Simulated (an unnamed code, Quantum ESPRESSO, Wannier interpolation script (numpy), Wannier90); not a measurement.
# 2H MoSe2 monolayer: intrinsic spin Hall effect

Wanted: a Wannier model of 2H MoSe2 monolayer with spin–orbit coupling and its spin Hall conductivity.

Main program and level: unnamed code; PBE, plane waves, spinors with spin–orbit coupling; Wannier interpolation.

### Step 1. Set-up

The cell holds 3 atoms: 1 Mo and 2 Se. Cell: a = 3.491 Å, b = 3.491 Å, c = 16.550 Å, α = 90.0°, β = 90.0°, γ = 120.0°. own sheet built from covalent radii, 13 A of vacuum; start for a relaxation. Vacuum lies along c.

 

### Step 2. Coarse relaxation

The built sheet is only a guess, so atoms and in-plane cell are relaxed first, cheaply: no spin–orbit coupling and a coarse mesh. The height of the cell is held.

Contents of input.yaml:

```yaml
crystal:
  lattice:
    - [3.49076, 0.0, 0.0]
    - [-1.74538, 3.023087, 0.0]
    - [0.0, 0.0, 16.55]
  atoms:
    - { symbol: Mo, position: [0.0, 0.0, 0.5] }
    - { symbol: Se, position: [0.33333333, 0.66666667, 0.60721453] }
    - { symbol: Se, position: [0.33333333, 0.66666667, 0.39278547] }
kpoints:
  mp_grid: { grid: [6, 6, 1] }
scf:
  occupations: { method: fermi_dirac, width: 0.05 }
  max_iter: 100
  lower_state_search: "off"
hamiltonian:
  xc: pbe
  pseudopotentials: { kind: paw, paw: { folder: soft_1 } }
relax:
  adjacent_minimum: "off"
  f_tol: 0.05
  max_steps: 40
  cell: { fix: [c, alpha, beta] }
```

On the command line:

```sh
$ dft run input.yaml --threads 4 --pin off --max-ram 10240MiB --backend cpu --events-out ev --progress --plain --runs-dir out
```

Numbers of over 12 decimals in the logs are rounded to 6 here.

The program printed:

```text
Engine: dft, aarch64-unknown-linux-gnu
Pseudopotentials: kind: paw
Pseudopotential: Mo, paw, valence charge 14, recommended cutoff 420 eV (normal), soft_1/Mo.paw
Pseudopotential: Se, paw, valence charge 16, recommended cutoff 420 eV (normal), soft_1/Se.paw
Functional definition: PBE
  parameter kappa = 0.804
  parameter beta = 0.066725
  exchange = pbe_x(kappa = kappa, mu = beta*pi^2/3)
[...]
F+E_penalty+E_count = -15896.28062149 eV   max|allowed force component| = 8.693e-3 eV/Å   (the final SCF, on the basis selected at the relaxed cell)
  cell:  # Å, volume = 157.9216 Å³
    - [3.319376, -1.9027426675391637e-17, 0]
    - [-1.659688, 2.874664, 0]
    - [0, 0, 16.55]
  atoms:
    - { symbol: Mo, position: [3.7007434429898756e-17, 3.2895496857430804e-17, 0.5] }
    - { symbol: Se, position: [0.333333, 0.666667, 0.600822] }
    - { symbol: Se, position: [0.333333, 0.666667, 0.399178] }
[key lines of the parts left out:]
SCF converged after 7 iterations
Free energy (F): -15896.280621 eV
Fermi energy:    1.934044 eV
P = ⅓ Tr σ = 0.0192 GPa (0.192 kbar)
```

Run time: 4.4 s. Hardware: 4 threads of Arm Neoverse V2, shared host; peak memory 0.42 GiB.

The steps of the relaxation:

```tsv
step	energy less that of the first step (eV)	largest force component (eV/Å)	pressure (GPa)	volume (Å³)
1	0.0000	1.9984	-5.61	174.65
2	-0.4108	0.9105	0.00	168.27
3	-0.5307	0.1293	0.20	155.37
4	-0.5370	0.0315	-0.11	158.23
5	-0.5371	0.0082	0.02	157.92
6*	-0.5363	0.0087	0.02	157.92
```

Relaxation steps marked * repeat the geometry before them on a plane-wave basis chosen anew for their cell, so energy and pressure can jump there.

Forces are held to the 12 operations that the run works with; a distortion that breaks them can't arise in this run.

```tsv
cell as run	before	after	change
a (Å)	3.491	3.319	-4.9 %
b (Å)	3.491	3.319	-4.9 %
```

The atoms that moved most (Å, along periodic axes as changes of fractional coordinates times the final cell, across vacuum about the mean position):

```tsv
atom	dx	dy	dz	length
Se2	0.000	0.000	-0.106	0.106
Se3	0.000	0.000	0.106	0.106
```

The relaxed structure:

```xyz
3
Lattice="3.3194 0.0000 0.0000 -1.6597 2.8747 0.0000 0.0000 0.0000 16.5500" Properties=species:S:1:pos:R:3
Mo    0.0000    0.0000    8.2750
Se    0.0000    1.9164    9.9436
Se    0.0000    1.9164    6.6064
```

### Step 3. Relaxation

A finer mesh and a tighter force limit carry the relaxation on; a new start also renews the basis for the changed cell.

input.yaml, the sections that differ from step 2:

```yaml
crystal:
  lattice:
    - [3.3193762699, 0.0, 0.0]
    - [-1.6596881349, 2.8746641744, 0.0]
    - [0.0, 0.0, 16.55]
  atoms:
    - { symbol: Mo, position: [0.0, 0.0, 0.5] }
    - { symbol: Se, position: [0.3333333333, 0.6666666667, 0.6008222142] }
    - { symbol: Se, position: [0.3333333333, 0.6666666667, 0.3991777858] }
kpoints:
  mp_grid: { grid: [8, 8, 1] }
relax:
  adjacent_minimum: "off"
  f_tol: 0.01
  max_steps: 60
  cell: { fix: [c, alpha, beta] }
# scf, hamiltonian: as in step 2
```

The program printed:

```text
[...]
Crystal: 3 atoms, lattice volume = 157.922 Å³
Basis set: ecut = 420 eV, 3163 PW (Γ), exchange–correlation on 48×48×240 points (8 copies of the dense FFT grid, shifted against one another)
Bands: 28, of which v1, the nominal top of the filled ones, is band 23 counted from 1 (22 counted from 0)
Symmetry: 12 space group operations
[...]
k-points: 10 of 64 (time reversal used)
[...]
P = ⅓ Tr σ = 0.0165 GPa (0.165 kbar)
--- Relaxed structure (1 steps of the walk, 1 accepted, 1 SCFs on fresh bases) ---
[...]
cell:  # Å, volume = 157.9216 Å³
    - [3.319376, -2.886747149350873e-11, 0.0]
    - [-1.659688, 2.874664, 0.0]
    - [0.0, 0.0, 16.55]
  atoms:
    - { symbol: Mo, position: [0.0, -2.8783559898885975e-17, 0.5] }
    - { symbol: Se, position: [0.333333, 0.666667, 0.600822] }
    - { symbol: Se, position: [0.333333, 0.666667, 0.399178] }
[key lines of the parts left out:]
SCF converged after 6 iterations
Free energy (F): -15896.281582 eV
Fermi energy:    1.944848 eV
```

Elapsed: 1.8 s, on 4 threads; peak memory 0.42 GiB.

Little changed from the start: no atom moved by 0.005 Å and no cell edge by 0.1 %.

### Step 4. The state with spin–orbit coupling

A spin Hall current needs spin–orbit coupling here, so the states are spinors from the start. The run fixes the density and the energy scale for the windows of the Wannier step. A path through the zone is solved too, as a test for the model.

Contents of input.yaml:

```yaml
crystal:
  lattice:
    - [3.3193762699, 0.0, 0.0]
    - [-1.6596881349, 2.8746641744, 0.0]
    - [0.0, 0.0, 16.55]
  atoms:
    - { symbol: Mo, position: [0.0, 0.0, 0.5] }
    - { symbol: Se, position: [0.3333333333, 0.6666666667, 0.6008222142] }
    - { symbol: Se, position: [0.3333333333, 0.6666666667, 0.3991777858] }
kpoints:
  mp_grid: { grid: [7, 7, 1] }
  band_path:
    path:
      - [0.0, 0.0, 0.0]
      - [0.5, 0.0, 0.0]
      - [0.3333333333, 0.3333333333, 0.0]
      - [0.0, 0.0, 0.0]
    npoints: 15
scf:
  occupations: { method: fermi_dirac, width: 0.05 }
  n_extra_bands: 12
  max_iter: 120
  lower_state_search: "off"
hamiltonian:
  xc: pbe
  pseudopotentials: { kind: paw_fr, paw: { folder: soft_1 } }
magnetization:
  noncollinear: true
  spin_orbit: true
output:
  write_bands: true
  eigenvalues: true
checkpoint:
  write: ck
```

The program printed:

```text
[...]
non-collinear run that drives no moment, with spin-orbit: no starting moment large enough to seed its density (crystal.atoms[].spin), no starting occupations that ask for one, no magnetisation constraint and no magnetic field, so the semilocal B_xc is pinned to zero
Crystal: 3 atoms, lattice volume = 157.922 Å³
Basis set: ecut = 420 eV, 3163 PW (Γ)
Bands: 58, of which v1, the nominal top of the filled ones, is band 46 counted from 1 (45 counted from 0)
Symmetry: 12 space group operations + 12 with time reversal
[...]
k-points: 8 of 49 (time reversal used)
Projection manifold: j_resolved (fully-relativistic pseudo-atomic orbitals)
[...]
SCF iter   1: F=—  HF=-15898.819334 eV  |F-HF|=—  |Δ(HF+E_count)|=         —  Δρ=4.42e-2  dr2=4.69e0  dr2_m=0.00e0 (ungated)  ethr=3.10e-3  |M|=0.00e0 ∫|m|=0.00e0 μB  |m|>n=0.0e0 m-floor=0.0e0 τ_xc=0.0e0  β_m=0.30  ⟨swp⟩=11.8  Hψ=2565  notcnv=0  defer=3
[...]
spin=Noncollinear: Resta preconditioning applied to the charge; magnetization (m_x, m_y, m_z) channels mix plain (no charge-response kernel on spin).
SCF iter   2: F=—  HF=-15897.988109 eV  |F-HF|=—  |Δ(HF+E_count)|=   8.31e-1  Δρ=1.67e-2  dr2=8.58e-1  dr2_m=0.00e0 (ungated)  ethr=3.10e-3  |M|=0.00e0 ∫|m|=0.00e0 μB  |m|>n=0.0e0 m-floor=0.0e0 τ_xc=0.0e0  β_m=0.32  ⟨swp⟩=2.9  Hψ=846  notcnv=0  defer=30
[...]
SCF iter   9: F=-15897.779303 eV  HF=-15897.779303 eV  |F-HF|=2.59e-8  |Δ(HF+E_count)|=   4.24e-8  Δρ=4.19e-6  dr2=3.28e-8  dr2_m=0.00e0 (ungated)  ethr=2.17e-10  |M|=0.00e0 ∫|m|=0.00e0 μB  |m|>n=0.0e0 m-floor=0.0e0 τ_xc=0.0e0  ⟨swp⟩=5.0  Hψ=1351  notcnv=0
SCF 1 converged in 9 iterations: F = -15897.779303 eV  dr2 = 3.28e-8
[...]
NSCF: frozen V_eff on 46 k-points
SCF converged after 9 iterations
Magnetization: |M| = 0.0000 μB,  M = (+0.0000, +0.0000, +0.0000) μB
Absolute magnetization: 0.0000 μB (∫|m|)
  site 0: m = (+0.0000, +0.0000, +0.0000) μB, |m| = 0.0000 μB  (R = 1.05 Å)
  site 1: m = (+0.0000, +0.0000, +0.0000) μB, |m| = 0.0000 μB  (R = 1.05 Å)
  site 2: m = (+0.0000, +0.0000, +0.0000) μB, |m| = 0.0000 μB  (R = 1.05 Å)
Free energy (F): -15897.779303 eV
[...]
Internal energy: -15897.779303 eV  (E = F + TS)
E sigma→0 (E₀):  -15897.779303 eV
Entropy (-TS):   -0.000000 eV (-0.000 meV/atom)
Fermi energy:    1.966415 eV
[...]
--- Band table (eV; the first three rows and the last of 8) ---
  k-point 0: bands = [... 42 lower, 0.1503, 0.1503, 0.9773, 0.9773, 3.9043, 3.9043, 4.1683, 4.1683, ... 8 higher]
  k-point 1: bands = [... 42 lower, 0.2420, 0.2420, 0.8480, 0.8480, 3.4101, 3.4101, 3.5370, 3.5370, ... 8 higher]
  k-point 2: bands = [... 42 lower, -0.0032, -0.0032, 0.3261, 0.3261, 3.0578, 3.0578, 3.3128, 3.3128, ... 8 higher]
  k-point 7: bands = [... 42 lower, -0.7197, -0.6996, 0.9527, 1.1168, 2.8619, 2.8626, 3.8482, 3.8722, ... 8 higher]
```

The job ended after 17 s (4 threads; peak memory 0.98 GiB; 65 s of CPU time).

The column dr2 measures how far the density is from self-consistency, as an energy; F and HF (Harris–Foulkes) agree once it is small.

Read from the output:

| Item | Value |
| --- | --- |
| Fermi energy | 1.966 eV |
| gap, the smaller of mesh and path | 1.343 eV |

The run, held to time reversal, converged; its Fermi energy lies at 1.97 eV on this program's zero.

### Step 5. Topological invariants

The run restarts from the converged density, follows the filled states over planes of the zone, and reads parities where the symmetry of the state allows it.

input.yaml, the sections that differ from step 4:

```yaml
kpoints:
  mp_grid: { grid: [7, 7, 1] }
checkpoint:
  read: ck
output:
  topological_invariants: true
# crystal, scf, hamiltonian, magnetization: as in step 4
```

The program printed:

```text
[...]
Crystal: 3 atoms, lattice volume = 157.922 Å³
Basis set: ecut = 420 eV, 3163 PW (Γ)
Bands: 58, of which v1, the nominal top of the filled ones, is band 46 counted from 1 (45 counted from 0)
[... 1 set-up line left out ...]
[...]
k-points: 8 of 49 (time reversal used)
[...]
--- Topological invariants of the lowest 46 bands, as many as the electrons (of this functional, at the state reached) ---
  two sampled axes: the sheet's index is ν = 0
  bands 46 and 47 are separated throughout the plane, as estimated from the states at the SCF's k-points
  smallest direct gap kept (no minimum is searched for): 1.3431 eV, known to 7.3e-4 eV, at k = (0.3319, 0.3319, 0.0000) in reciprocal vectors
  plane       ν
  k3 = 0      0
[key lines of the parts left out:]
Converged-ψ floor refinement (derivative, response, wavefunction or occupation consumer): ⟨swp⟩=7.6  Hψ=3418  notcnv=0
SCF converged after 3 iterations
Magnetization: |M| = 0.0000 μB,  M = (+0.0000, +0.0000, +0.0000) μB
Free energy (F): -15897.779303 eV
Fermi energy:    1.966416 eV
```

It took 19 s on 4 threads; peak memory 0.96 GiB.

Planes of the zone:

```tsv
normal	place	result
b3	centre	ν = 0
```

The Z₂ index is 0: no edge states are protected by time reversal.

### Step 6. Overlaps and projections

The dense sums are done on a tight-binding model made from this coarse mesh. The frozen window covers the Fermi energy, where the model has to be best; the outer window reaches high to give the trial orbitals states to project on.

Trial orbitals: Mo 5s, Mo 4d, Se 4s and Se 4p (28 spinor functions). The windows are counted from the Fermi energy of the run before: outer to 11.2 eV above it, frozen to 3.5 eV.

Changes to input.yaml since step 5:

```diff
@@ -25,2 +25,10 @@
 output:
-  topological_invariants: true
+  wannier:
+    kmesh: [5, 5, 1]
+    projections:
+      - { species: Mo, l: s, shell: 5 }
+      - { species: Mo, l: d, shell: 4 }
+      - { species: Se, l: s, shell: 4 }
+      - { species: Se, l: p, shell: 4 }
+    seedname: w
+    disentanglement: { window: [-13.1, 13.19], frozen_window: [-13.1, 5.45] }
```

The program printed:

```text
[...]
Crystal: 3 atoms, lattice volume = 157.922 Å³
Basis set: ecut = 420 eV, 3163 PW (Γ)
Bands: 58, of which v1, the nominal top of the filled ones, is band 46 counted from 1 (45 counted from 0)
[... 1 set-up line left out ...]
[...]
k-points: 8 of 49 (time reversal used)
Projection manifold: j_resolved (fully-relativistic pseudo-atomic orbitals)
[...]
SCF iter   3: F=-15897.779303 eV  HF=-15897.779303 eV  |F-HF|=3.93e-10  |Δ(HF+E_count)|=  1.89e-10  Δρ=1.43e-6  dr2=2.38e-9  dr2_m=0.00e0 (ungated)  ethr=1.72e-11  |M|=0.00e0 ∫|m|=0.00e0 μB  |m|>n=0.0e0 m-floor=0.0e0 τ_xc=0.0e0  ⟨swp⟩=1.0  Hψ=994  notcnv=0
SCF 1 converged in 3 iterations: F = -15897.779303 eV  dr2 = 2.38e-9
[...]
WARN: eigensolver did not converge (k=0): 4 band(s) unlocked after 20 sweeps at ethr=2.01e-12 eV (storage-precision floor; scheduled 1.00e-12 eV) (lowest unlocked band 54, counted from 0; max residual 1.47e-3 eV among the unlocked bands, 1.47e-3 eV over every band; other slots of this pass that fall short are told together in one closing line; warning suppressed until the next SCF loop or pass starts)
WARN: eigensolver did not converge in 8 slots of this pass, the one above among them; of largest residual over every band (k=2): 4 band(s) unlocked (lowest unlocked band 54, counted from 0; max residual 7.49e-3 eV among the unlocked bands, 7.49e-3 eV over every band); of lowest unlocked band (k=0): band 54
the Wannier pass solved 8 of the 25 points of its mesh, and has the states at the others by symmetry: states obtained by the crystal's operations at points that were solved too leave a residual of 3.89e-13 eV (read by the count's bands and the next), within 1.11e-5 eV
[...]
SCF converged after 3 iterations
Magnetization: |M| = 0.0000 μB,  M = (+0.0000, +0.0000, +0.0000) μB
Absolute magnetization: 0.0000 μB (∫|m|)
  site 0: m = (+0.0000, +0.0000, +0.0000) μB, |m| = 0.0000 μB  (R = 1.05 Å)
  site 1: m = (+0.0000, +0.0000, +0.0000) μB, |m| = 0.0000 μB  (R = 1.05 Å)
  site 2: m = (+0.0000, +0.0000, +0.0000) μB, |m| = 0.0000 μB  (R = 1.05 Å)
Free energy (F): -15897.779303 eV
[...]
Internal energy: -15897.779303 eV  (E = F + TS)
E sigma→0 (E₀):  -15897.779303 eV
Entropy (-TS):   -0.000000 eV (-0.000 meV/atom)
Fermi energy:    1.966416 eV
[...]
--- Band table (eV; the first three rows and the last of 8) ---
  k-point 0: bands = [... 42 lower, 0.1502, 0.1502, 0.9773, 0.9773, 3.9043, 3.9043, 4.1682, 4.1682, ... 8 higher]
  k-point 1: bands = [... 42 lower, 0.2419, 0.2419, 0.8479, 0.8479, 3.4100, 3.4100, 3.5369, 3.5369, ... 8 higher]
  k-point 2: bands = [... 42 lower, -0.0033, -0.0033, 0.3260, 0.3260, 3.0578, 3.0578, 3.3128, 3.3128, ... 8 higher]
  k-point 7: bands = [... 42 lower, -0.7197, -0.6996, 0.9527, 1.1168, 2.8619, 2.8626, 3.8482, 3.8722, ... 8 higher]
```

Wall time 15 s (4 threads); peak memory 0.96 GiB; 55 s of CPU time.

The run warns that some states missed the solver's threshold; the test on the path below shows whether that reached the model.

The run wrote the overlaps, projections and energies for the next step.

### Step 7. Sums over the zone

Now the model is summed over the zone. Several meshes show the convergence; the finer ones use the symmetry of the state to skip equivalent points.

A script picks the subspace from the projections, lowers the spread by a short descent, and takes spin and orbital operators from the orthonormalised projections. Pairs of states closer than 0.02 eV are damped in the spin and orbital sums (the key broadening serves the optics alone). Meshes are rounded to multiples of the Wannier mesh, and the results are averaged over the point group, which imposes its zeros and equalities. The tops of the windows are set anew from the energies on the Wannier mesh. The cell holds 16.6 Å along the normal, vacuum included. Logs give S/cm of that cell; tables and results give the sheet's conductance, and components with a current or field along the normal have no meaning.

Contents of berry.in:

```
seed = w
model = projections
fermi_energy = 1.98015
temperature = 300
threads = 4
meshes = 55 55 1  120 120 1  180 180 1
reduce_mesh = true
outer_window = -13.1 13.18
frozen_window = -13.1 5.65
subspace_iterations = 15
spread_steps = 150
start = atomic
broadening = 0.1
plane = -0.5 -0.5 -0.0  1 0 0  0 1 0
plane_points = 61
bands_file = bands.tsv
path = 0 0 0  0.5 0 0  0.33333333 0.33333333 0  0 0 0
check_window = 2.17
```

On the command line:

```sh
$ python berry.py berry.in
```

The program printed:

```text
Wannier interpolation of Berry-phase quantities

 bands 77, functions 28, k-points 25 (5 5 1), neighbours 8
 states in the outer window: 44 to 48; frozen: 26 to 26
 subspace: Omega_I = 36.5228 A^2 after 15 iterations; least singular value of the projections 1.24e-01; spread descent 150 steps; share on the trial orbitals 0.9635
 total spread 52.1540 A^2
   n      centre (A)                     spread (A^2)
   1    0.0000    0.0184    8.2750     4.6103
   2    0.0000    0.0216    8.2750     4.6098
   3   -0.0004    0.0348    8.2750     3.5888
   4    0.0001    0.0347    8.2750     3.5891
   5    0.0000   -0.0023    8.2750     1.4967
   6    0.0000   -0.0023    8.2750     1.4967
[...]
sums are averaged over 24 operations of the point group (12 with time reversal)

 bands on the path within 2.17 eV of the Fermi level: miss against the run's own, r.m.s. 65.0 meV, largest 515 meV (789 levels)
 model ready after 3 s

 anomalous Hall conductivity at the Fermi level (S/cm)
   mesh            T = 0: yz          zx          xy    |  T: yz          zx          xy       seconds   points summed
   55   55    1          0.0         0.0         0.0  |         0.0         0.0         0.0       1.0      3025
  120  120    1          0.0         0.0         0.0  |         0.0         0.0         0.0       0.6      1525
  180  180    1          0.0         0.0         0.0  |         0.0         0.0         0.0       1.1      3175
 mesh 55 55 1: spin Hall z:xy x:yz y:zx       2.5       2.2       2.3; orbital     541.2     108.5     434.7; Nernst   0.000   0.000   0.000
 mesh 120 120 1: spin Hall z:xy x:yz y:zx      71.1       2.0       2.6; orbital     580.2     107.7     430.2; Nernst   0.000   0.000   0.000
 mesh 180 180 1: spin Hall z:xy x:yz y:zx      71.1       2.0       2.6; orbital     580.3     107.7     430.2; Nernst   0.000   0.000   0.000
 largest part removed by the averaging on the shifted mesh 55 55 1 (noise of model and mesh): ahc 0, shc 1, ohc 5

 at the Fermi level, T = 300 K: states below 18.000, density of states 0.001 /eV a cell
[...]
plasma energies xx yy zz (eV):    0.040    0.040    0.000
[...]
spin Hall conductivity ((hbar/e) S/cm); rows current, columns field
   x         0.0        0.0        0.0
             0.0        0.0        2.0
             0.0       -2.6        0.0
   y         0.0        0.0       -2.0
             0.0        0.0        0.0
             2.6        0.0        0.0
   z         0.0       71.1        0.0
           -71.1        0.0        0.0
             0.0        0.0        0.0
 orbital (atom-centred) Hall conductivity ((hbar/e) S/cm); rows current, columns field
   x         0.0        0.0        0.0
             0.0        0.0      107.7
             0.0     -430.2        0.0
   y         0.0        0.0     -107.7
             0.0        0.0        0.0
           430.2        0.0        0.0
   z         0.0      580.3        0.0
          -580.3        0.0        0.0
             0.0        0.0        0.0
[...]
curvature map on 61 x 61 points: largest |Omega| x y z (A^2)        0.0        0.0       77.0

 done after 7 s
```

The job ended after 7.8 s (4 threads; peak memory 0.15 GiB; 15 s of CPU time).

The model misses the run's bands near the Fermi energy by more than 50 meV r.m.s. or 400 meV, so its sums are not taken as properties.

This step gave:

| Item | Value |
| --- | --- |
| least singular value of the projections | 0.1242 |
| miss along the path near the Fermi energy, r.m.s. | 0.06497 eV |
| miss along the path near the Fermi energy, largest | 0.5153 eV |

### Step 8. Results

```
Hall conductivities : none obtained
```

No Hall value is taken from this chain: the model missed its limits, as told above.

[Logs and program files are shortened in this print: banners, set-up blocks, solver, clock and traceback lines can be left out without a mark of their own.]

[Logs are printed without paths, hosts, clocks, repeated set-up lines and the standing remarks that a program may print on its own settings, such as how far it seeks lower states.]

[Hosts, paths, dates, database ids (printed as entryN), source tags and the programs' standing remarks are cut or masked in the printed files.]

[Where a cell is said to come from a database of computed structures, the database is the Materials Project.]

[Lattice constants of own cells that a recipe calls measured were typed without a cited source.]

[This study's Quantum ESPRESSO runs used version 7.5.]
